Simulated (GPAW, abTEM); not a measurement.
# TiS2 monolayer, S vacancy: independent atoms against a DFT potential

Question: image and diffraction simulations usually add up neutral spherical atoms. How large is the error for a TiS2 monolayer, S vacancy, in scanning-probe images and phase-contrast images?

The sheet lies in the middle of a cell with vacuum above and below. All numbers are calculated.

**1. Relax the structure**

The density hangs on the geometry, so the atoms are relaxed first, from slightly displaced sites so that no symmetry traps them, in the host's fixed cell.

Settings: GPAW 26.7.0, PBE, 400 eV, 1×1×1 k-points, Fermi–Dirac width 0.05 eV, BFGS to 0.05 eV/Å.

```console
$ OMP_NUM_THREADS=1 mpirun -n 4 gpaw python run.py > gpaw.log
```

```text
BFGS:    0     -215.949495        1.940869
BFGS:    1     -216.251303        2.019101
BFGS:    2     -217.407448        0.810758
BFGS:    3     -217.507001        1.633518
...
BFGS:   26     -218.090253        0.069078
BFGS:   27     -218.091290        0.061656
BFGS:   28     -218.092076        0.043660
cell  10.2300 11.8126 12.0500  90.00 90.00 90.00
```

After 28 steps the energy has changed by -2.143 eV; the last force printed is 0.044 eV/Å. It took 24 min on 4 cores of Arm Neoverse N1 (shared host), peak memory 1.3 GiB.

Shortest distances after relaxation: S–Ti 2.211 Å, Ti–Ti 3.189 Å, S–S 3.189 Å.

**2. The all-electron density**

Fast electrons feel the potential of the nuclei and of all the electrons, so the PAW density is rebuilt with its core regions. Subtracting spherical free atoms from the same code cancels the cores and leaves the deformation density Δρ, the part due to bonding.

Settings: PBE, 500 eV, 1×1×1 k-points, Fermi–Dirac width 0.05 eV; supercell of 35 atoms.

```console
$ OMP_NUM_THREADS=1 mpirun -n 4 gpaw python run.py > gpaw.log
```

```text
|iter:   1|       0s | -227.221304 | +0.25 |       |
|iter:   2|       7s | -225.125013 | -0.82 | -1.03 |
|iter:   3|      15s | -218.986695 | -0.41 | -1.11 |
...
|iter:  20|     147s | -218.651628c| -6.74 | -4.39c|
|iter:  21|     154s | -218.651595c| -7.23 | -4.49c|
|iter:  22|     159s | -218.651595c| -7.60c| -4.80c|
```

```text
grid (108, 126, 126)  electrons 632.000  moved by bonding 8.495 e
deformation density beyond 0.5 A of the nuclei: max 0.420, min -0.347 e/A^3
```

Deformation density in a plane through the shortest contact of the Ti atom at the origin, in 0.01 e/Å³ (clipped at ±99); x from -1.6 to 3.8 Å, y from 2.4 down to -2.4 Å:

```text
 -1  -1   .   .   .   4   9   6   8   .   .   .   6  13  15   5
 -1  -2  -3   .  -3   4   7   3  -3  -8  23   0  -3   6   9   4
  0   2   6  10  10   7   4   1  -2  -1   4   2  -1   1   2   0
  0   2   7  13  13   6   1   0   2   5   8   6   2   0   0  -1
 -2  -1   1   5   8   2  -4   1   6   7   6   6   3   0  -1  -1
 -3  -4  -2   0   .   .  -7   8  14   5   .   .   0  -1  -1  -1
 -4  -5   0  41   .   .  -6  17  21   9   .   .   0   1  -1  -1
 -4  -5  -5  -3   .   .  -3  10  15   8   .   .   4   1   0  -1
 -2  -2  -2   2   7   2  -4   1   4   3  -1  -1   0   0   0   0
 -1   1   5  10  11   5  -1  -1   0   0  -1  -1  -1  -1   0   0
  1   3   4   9  11   7   1  -1  -1  -1  -1  -1  -1   0   0   0
  5   5  -3   .   0   1   0  -1  -1  -1  -1  -1   0   0   0   0
 10  10   0   .   .  -3  -1  -1  -1  -1  -1   0   0   0   0   0
```

Atoms in or within 0.15 Å of the plane: Ti (0.0, 0.0), S (-0.5, 2.3), S (2.2, 0.0), S (-0.4, -2.4) Å. Dots mark points within about 0.45 Å of a nucleus; large values next to them are atomic features.

Along the shortest contact from the Ti atom at the map's origin, Ti–S at 2.21 Å, Δρ is +0.20 e/Å³ at the midpoint and highest, +0.21, 1.26 Å from Ti (points within 0.5 Å of a nucleus left out): a bond charge, the mark of covalency, pulled towards S. At the midpoints of other shortest contacts it is 0.00 (Ti–Ti, 3.19 Å) e/Å³. Point values carry grid noise of about 0.01 e/Å³. The run needed 22 iterations, 3.9 min.

Atoms whose charge stands out: S31 -0.094, Ti7 +0.270, S16 -0.097, Ti11 +0.267, S33 -0.147, S27 -0.104 e; averages by element: Ti +0.240, S -0.125 e.

**3. Scanning probe: integrated centre of mass and ABF**

The integrated centre-of-mass signal follows the projected potential of a thin sample, so it responds to any shift of charge; annular bright field is given beside it. The probe is focused on the sheet.

Settings: abTEM 1.0.9, 60 kV, 2×1×1 cells, grid 148×85, 12 slices, atoms at rest, semi-angle 25 mrad, ABF 12–25 mrad, Gaussian source blur σ = 0.35 Å; iCOM in arbitrary units. Columns, named by their atoms per repeat: vacancy (5.12, 7.09), S_1st (3.47, 7.85), Ti_2nd (5.11, 9.21), S_3rd (3.49, 9.80), S_4th (6.81, 4.07), Ti_far (10.23, 11.68), S_far (0.00, 2.01), void (7.42, 2.95) Å; 'void' is a point in the widest open channel, away from the defect; 1st, 2nd and so on count shells round it.

```csv
column,"iCOM − void, atoms",bonded,change (%),"ABF, atoms (%)",bonded (%)
vacancy,-0.0081,-0.0068,-,75.30,75.31
S_1st,0.0062,0.0064,+2.7,74.75,74.75
Ti_2nd,0.0103,0.0106,+2.6,74.28,74.27
S_3rd,0.0073,0.0071,-3.3,74.61,74.61
S_4th,0.0073,0.0071,-2.5,74.62,74.63
Ti_far,0.0100,0.0102,+1.8,74.32,74.30
S_far,0.0075,0.0072,-4.1,74.77,74.77
```

Against the void, S_far changes by -4.1 % and S_1st by +2.7 %. Screening by site charges alone doesn't account for these signs and sizes; the redistribution between atoms, bonds and voids matters as well. At these points the largest ABF change is 0.021 % of the beam. Time: 29 s.

**4. Phase-contrast images through focus**

Defocus sets how strongly, and with which sign, the lens passes each spatial frequency; bonding changes the potential mostly at the lowest ones. Defocus counts from the exit plane, 5.3 Å below the sheet's middle.

Settings: abTEM 1.0.9, 60 kV, 1×1×1 cells, grid 128×148, 12 slices, atoms at rest, Cs -8 μm, focal spread 40 Å, aperture 35 mrad; positive defocus is underfocus. Intensity relative to vacuum, independent atoms / with bonding. Columns, named by their atoms per repeat: vacancy (5.12, 7.09), S_1st (3.47, 7.85), Ti_2nd (5.11, 9.21), S_3rd (3.49, 9.80), S_4th (6.81, 4.07), Ti_far (10.23, 11.68), S_far (0.00, 2.01), void (7.42, 2.95) Å; 'void' is a point in the widest open channel, away from the defect; 1st, 2nd and so on count shells round it.

| defocus (Å) | vacancy | S_1st | Ti_2nd | S_3rd | S_4th | void |
| --- | --- | --- | --- | --- | --- | --- |
| -200 | 0.881 / 0.895 | 1.019 / 1.022 | 1.092 / 1.087 | 1.078 / 1.075 | 1.072 / 1.071 | 0.958 / 0.958 |
| -130 | 0.812 / 0.823 | 0.894 / 0.890 | 0.985 / 0.986 | 0.875 / 0.869 | 0.880 / 0.875 | 0.992 / 0.994 |
| -40 | 0.953 / 0.958 | 1.083 / 1.081 | 1.078 / 1.080 | 1.046 / 1.044 | 1.048 / 1.046 | 0.943 / 0.944 |
| 130 | 1.074 / 1.061 | 0.897 / 0.900 | 0.841 / 0.841 | 0.900 / 0.902 | 0.906 / 0.908 | 1.081 / 1.079 |
| 200 | 1.196 / 1.180 | 1.043 / 1.040 | 1.021 / 1.029 | 1.017 / 1.019 | 1.006 / 1.006 | 0.976 / 0.974 |

The largest change at any listed point, and its share of that image's contrast range (maximum minus minimum): 0.014 (6 %) at -200 Å, 0.011 (4 %) at -130 Å, 0.005 (3 %) at -40 Å, 0.013 (4 %) at 130 Å, 0.016 (5 %) at 200 Å.

**5. Answer**

Putting the DFT potential in place of independent atoms changes iCOM column contrast by -4.1 to +2.7 % and phase contrast by up to 6 % of its range. The shortest bond, Ti–S, has Δρ = +0.20 e/Å³ at its midpoint, a covalent bond charge. Limits: the bonding term is static and added to Lobato atoms; no inelastic scattering; a small supercell, so defects interact; no Hubbard U on Ti.

[Outputs are excerpts: Python notices, other lines and further rows are left out; steps that failed or that the build refused (PBEsol, TPSS) are not shown.]

[Logs are printed without paths, hosts, clocks, repeated set-up lines and the standing remarks that a program may print on its own settings, such as how far it seeks lower states.]
